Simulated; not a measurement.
# Simulated STM of Be(0001)-c(4x2)-Gd, bridge site, part 3 of 3

What would an STM show on Be(0001)-c(4x2)-Gd, bridge site at several biases?

Plane-wave DFT, PBE, built-in PAW (the session's first sound run).

So far, work function, upper face (eV): step 2 (relaxing the slab) 3.15; step 3 (images and spectra) 3.18.

## (4) A changed input

Level of this step: plane-wave DFT, PBE, built-in PAW; Tersoff-Hamann images.

A run with a changed input: it repeats the earlier run that gave the images with kpoints.mp_grid.grid from [14, 16, 1] to [4, 4, 1]; its output block differs too.

Input file input.yaml:

```yaml
crystal:
  lattice:
    - [4.58, 0.0, 0.0]
    - [0.0, 3.9663963493, 0.0]
    - [0.0, 0.0, 25.131541324]
  atoms:
    - { symbol: Be, position: [0.0, 0.33333333, 0.3382204016] }
    - { symbol: Be, position: [0.25, 0.83333333, 0.3382204016] }
    - { symbol: Be, position: [0.5, 0.33333333, 0.3382204016] }
    - { symbol: Be, position: [0.75, 0.83333333, 0.3382204016] }
    - { symbol: Be, position: [0.0, 0.0, 0.4096133567] }
    - { symbol: Be, position: [0.25, 0.5, 0.4096133567] }
    - { symbol: Be, position: [0.5, 0.0, 0.4096133567] }
    - { symbol: Be, position: [0.75, 0.5, 0.4096133567] }
    - { symbol: Be, position: [-0.0007920747, 0.3364054156, 0.4816401586] }
    - { symbol: Be, position: [0.25, 0.8321567144, 0.4800378048] }
    - { symbol: Be, position: [0.5007920747, 0.3364054156, 0.4816401586] }
    - { symbol: Be, position: [0.75, 0.8320049831, 0.4808685836] }
    - { symbol: Be, position: [-0.0015604102, -0.00281135, 0.5504000701] }
    - { symbol: Be, position: [0.25, 0.5000459882, 0.5564719298] }
    - { symbol: Be, position: [0.5015604102, -0.00281135, 0.5504000701] }
    - { symbol: Be, position: [0.75, 0.498688253, 0.5617765] }
    - { symbol: Gd, position: [0.25, 0.0037672837, 0.6491998084], spin: 7.0 }
magnetization:
  spin_polarized: true
kpoints:
  mp_grid: { grid: [4, 4, 1] }
hamiltonian:
  xc: pbe
scf:
  occupations: { method: fermi_dirac, width: 0.05 }
  convergence: { dr2_threshold: 1.0e-09 }
  n_extra_bands: 33
efield:
  axis: 3
  dipole_correction: true
  ramp_position: 0.97
  ramp_width: 0.06
output:
  band_densities: [{ e_range: [-0.4, 0] }, { e_range: [0, 0.4] }]
  write_potential: true
  write_density: true
  volumetric_format: npy
```

Command:

```
$ dft run input.yaml --threads 4 --pin off --max-ram 6144MiB --backend cpu --events-out ev --progress --plain --runs-dir out
```

Numbers of over 12 decimals in the logs are rounded to 6 here.

The program printed:

```text
[...]
Crystal: 17 atoms, lattice volume = 456.542 Å³
Basis set: ecut = 420 eV, 8981 PW (Γ)
Bands: 58, of which v1, the nominal top of the filled ones, is band 25 counted from 1 (24 counted from 0)
Symmetry: 2 space group operations
k-points: 9 of 16 (time reversal used)
[...]
Starting moments: Σ|m| = 7 μB on 1 of 17 sites
[...]
SCF iter   1: F=—  HF=-10821.152588 eV  |F-HF|=—  |Δ(HF+E_count)|=         —  Δρ=1.81e-2 (↑1.23e-2 ↓1.81e-2)  dr2=8.94e1  dr2_m=2.85e-1  M=6.938 μB ∫|m|=6.971 μB  β_m=1.00  ethr=3.10e-3  p=0.000 e·Å  D=6.01e-9 V/Å  ΔV_dip=-0.00 eV  dr2_dipole=2.83e1  V_vac-E_F(+/−)=8.02/8.02 eV  ⟨swp⟩=11.7  Hψ=8627  notcnv=0  defer=172
[...]
spin=Collinear: Resta preconditioning applied to the charge; magnetization (m = ρ↑ − ρ↓) channel mixes plain (no charge-response kernel on spin).
SCF iter   2: F=—  HF=-10884.775256 eV  |F-HF|=—  |Δ(HF+E_count)|=    6.36e1  Δρ=5.49e-2 (↑5.35e-2 ↓5.49e-2)  dr2=3.20e3  dr2_m=3.63e-1  M=6.896 μB ∫|m|=7.257 μB  β_m=0.09  ethr=3.10e-3  p=1.646 e·Å  D=6.53e-1 V/Å  ΔV_dip=-16.40 eV  dr2_dipole=2.13e3  V_vac-E_F(+/−)=-2.31/14.09 eV  ⟨swp⟩=13.2  Hψ=5342  notcnv=0  defer=396  recentre
[...]
SCF iter  30: F=-10812.755783 eV  HF=-10812.755783 eV  |F-HF|=4.86e-10  |Δ(HF+E_count)|=  3.64e-12  Δρ=1.90e-7 (↑2.77e-8 ↓1.90e-7)  dr2=3.57e-10  dr2_m=3.30e-11  M=7.654 μB ∫|m|=7.793 μB  ethr=1.00e-12  p=0.224 e·Å  D=8.89e-2 V/Å  ΔV_dip=-2.23 eV  dr2_dipole=7.39e-11  V_vac-E_F(+/−)=3.14/5.38 eV  ⟨swp⟩=23.3  Hψ=8976  notcnv=0
SCF 1 converged in 30 iterations: F = -10812.755783 eV  dr2 = 3.57e-10
[...]
SCF converged after 30 iterations
Magnetization: 7.6539 μB (28.8269 up, 21.1731 down)
Absolute magnetization: 7.7944 μB (∫|ρ↑−ρ↓|, with the PAW one-centre terms)
[...]
Per-site moments (μB) at R_I (Å): [(0.00189683, 0.919351), (0.00157838, 0.919351), (0.00189683, 0.919351), (0.00356022, 0.919351), (0.000826251, 0.911866), (-0.000940461, 0.910137), (0.000826251, 0.911866), (-0.00109003, 0.916913), (-0.00201542, 0.903406), (-0.00062103, 0.910137), (-0.00201542, 0.903406), (-0.000764024, 0.901622), (0.00400394, 0.901622), (-0.00232722, 0.944164), (0.00400394, 0.901622), (-0.013537, 0.946227), (6.936286, 1.129178)]
Free energy (F): -10812.755783 eV
[...]
Internal energy: -10812.682460 eV  (E = F + TS)
E sigma→0 (E₀):  -10812.719122 eV
Entropy (-TS):   -0.073323 eV (-4.313 meV/atom)
Fermi energy:    0.392872 eV
Dipole field:    D = 0.088931 V/Å  (p = 0.224373 e·Å, saw-weighted, corrected)
Work function:   Φ+ = 3.1422 eV   Φ− = 5.3772 eV
[...]
--- Band table (eV; the first three rows and the last of 18) ---
  k-point 0 ↑: bands = [... 21 lower, -2.1427, -1.8550, -1.4785, -1.3839, -1.3394, -0.9045, -0.0178, 0.4930, ... 29 higher]
  k-point 1 ↑: bands = [... 21 lower, -2.6080, -1.5919, -1.4362, -1.4082, -0.5916, -0.5907, -0.5662, -0.3549, ... 29 higher]
  k-point 2 ↑: bands = [... 21 lower, -2.1181, -1.9232, -1.8782, -1.8487, -1.4820, -1.4771, -0.0975, -0.0650, ... 29 higher]
  k-point 8 ↓: bands = [... 21 lower, 0.5805, 0.6109, 0.6329, 0.6411, 0.6427, 0.6723, 0.9871, 1.3307, ... 29 higher]
--- Band densities, each state counted as filled ---
  window                                       electrons  max residual (eV)  cut levels
  e_range: [-0.4, 0]                 0.687500 + 0.875000             1.6e-6           0
  e_range: [0, 0.4]                  0.875000 + 7.812500             4.3e-6           0
```

Run time: 37 s. Hardware: 4 threads of Arm Neoverse V1, shared host; peak memory 1.2 GiB; 2.4 min of CPU time.

```tsv
quantity	this run	earlier run	difference
work function, upper face (eV)	3.142	3.185	-0.043
work function, lower face (eV)	5.377	5.256	0.12
dipole along the normal (e·Å)	0.2244	0.2079	0.016
total moment (μB)	7.654	7.558	0.096
decay constant at -0.4 V (Å⁻¹)	0.8835	0.8771	0.0065
corrugation at -0.4 V, setpoint from 2.5 Å (Å)	0.4533	0.1849	0.27
corrugation at -0.4 V, setpoint from 2.5 Å, polarised tip (Å)	0.8401	0.2220	0.62
decay constant at +0.4 V (Å⁻¹)	0.8553	0.8722	-0.017
corrugation at +0.4 V, setpoint from 2.5 Å (Å)	0.7587	0.2603	0.50
```

What moves beyond 0.01 in its unit (for the dipole 0.5 % and 5e-5 e·Å, for corrugations under 0.1 Å a tenth of their size): corrugation at -0.4 V, setpoint from 2.5 Å, polarised tip (+0.618 Å), corrugation at +0.4 V, setpoint from 2.5 Å (+0.498 Å), corrugation at -0.4 V, setpoint from 2.5 Å (+0.268 Å), dipole along the normal (+0.0164 e·Å) and work function, lower face (+0.121 eV), among others.

The change shows in the results, which are not taken further.

## (5) The same run with other settings

An input spoilt on purpose, to show how the run answers: it repeats the earlier run that gave the images with kpoints.mp_grid.kspacing to 0.3, and scf.max_iter set to 60; its output block differs too.

input.yaml, as its differences from that of step 4:

```diff
@@ -26,3 +26,3 @@
 kpoints:
-  mp_grid: { grid: [4, 4, 1] }
+  mp_grid: { grid: [14, 16, 1], kspacing: 0.3 }
 hamiltonian:
@@ -33,2 +33,3 @@
   n_extra_bands: 33
+  max_iter: 60
 efield:
```

The program printed:

```text
Error: invalid value for `kpoints.mp_grid.kspacing`: mutually exclusive with `grid` — set one or the other
```

Elapsed: 0.06 s, on 4 threads; peak memory 0.074 GiB.

The input was rejected at the start.

The program's message: “Error: invalid value for `kpoints.mp_grid.kspacing`: mutually exclusive with `grid` — set one or the other”

The fault put into the input: a mesh and a spacing both set.

## (6) Results

| Quantity | Value |
| --- | --- |
| work function | 3.18 eV |
| filled states, sample bias -0.05 V, setpoint the mean density at 2.5 Å | corrugation 0.43 Å, highest 1.1 Å off the nearest upper atom (Be) |
| filled states, sample bias -0.05 V, setpoint the mean density at 4 Å | corrugation 0.22 Å, highest 1.1 Å off the nearest upper atom (Be) |
| filled states, sample bias -0.4 V, setpoint the mean density at 2.5 Å | corrugation 0.18 Å, highest 1.1 Å off the nearest upper atom (Be) |
| filled states, sample bias -0.4 V, setpoint the mean density at 4 Å | corrugation 0.071 Å, highest 1.1 Å off the nearest upper atom (Be) |
| filled states, sample bias -1.2 V, setpoint the mean density at 2.5 Å | corrugation 0.16 Å, highest over Be |
| filled states, sample bias -1.2 V, setpoint the mean density at 4 Å | corrugation 0.034 Å, highest over Be |
| empty states, sample bias +0.05 V, setpoint the mean density at 2.5 Å | corrugation 0.34 Å, highest 1.1 Å off the nearest upper atom (Be) |
| empty states, sample bias +0.05 V, setpoint the mean density at 4 Å | corrugation 0.19 Å, highest 1.1 Å off the nearest upper atom (Be) |
| empty states, sample bias +0.4 V, setpoint the mean density at 2.5 Å | corrugation 0.26 Å, highest over Be |
| empty states, sample bias +0.4 V, setpoint the mean density at 4 Å | corrugation 0.089 Å, highest over Be |
| empty states, sample bias +1.2 V, setpoint the mean density at 2.5 Å | corrugation 0.68 Å, highest over Gd |
| empty states, sample bias +1.2 V, setpoint the mean density at 4 Å | corrugation 0.27 Å, highest over Be |

**Reading.** The bright spots lie over a site between the upper atoms or, by bias and height, over Be in the filled states and over a site between the upper atoms or, by bias and height, over Be or, by bias and height, over Gd in the empty states, with corrugations from 0.034 to 0.68 Å. Between 3 and 5 Å the density falls as exp(−2κz) with κ from 0.78 to 0.90 Å⁻¹, so the current drops by a factor of 4.8 to 6.0 per ångström. A spin-polarised tip changes the corrugation; over all biases run the largest change is from 0.68 to 0.99 Å. Windows of 0.1 eV or less hold few states of the mesh, so their images are sensitive to sampling. The Tersoff-Hamann model takes an s-wave tip and leaves out forces between tip and sample. Images nearer than 3 Å are at the edge of what it can describe. The in-plane cell was held at the value typed in, not relaxed. The magnetic order is the one reached from the typed start; other orders were not compared. Spin-orbit coupling is left out, which matters for the bands of elements this heavy.

[Logs are printed without paths, hosts, clocks, repeated set-up lines and the standing remarks that a program may print on its own settings, such as how far it seeks lower states.]

[Hosts, paths, dates, database ids (printed as entryN), source tags and the programs' standing remarks are cut or masked in the printed files.]
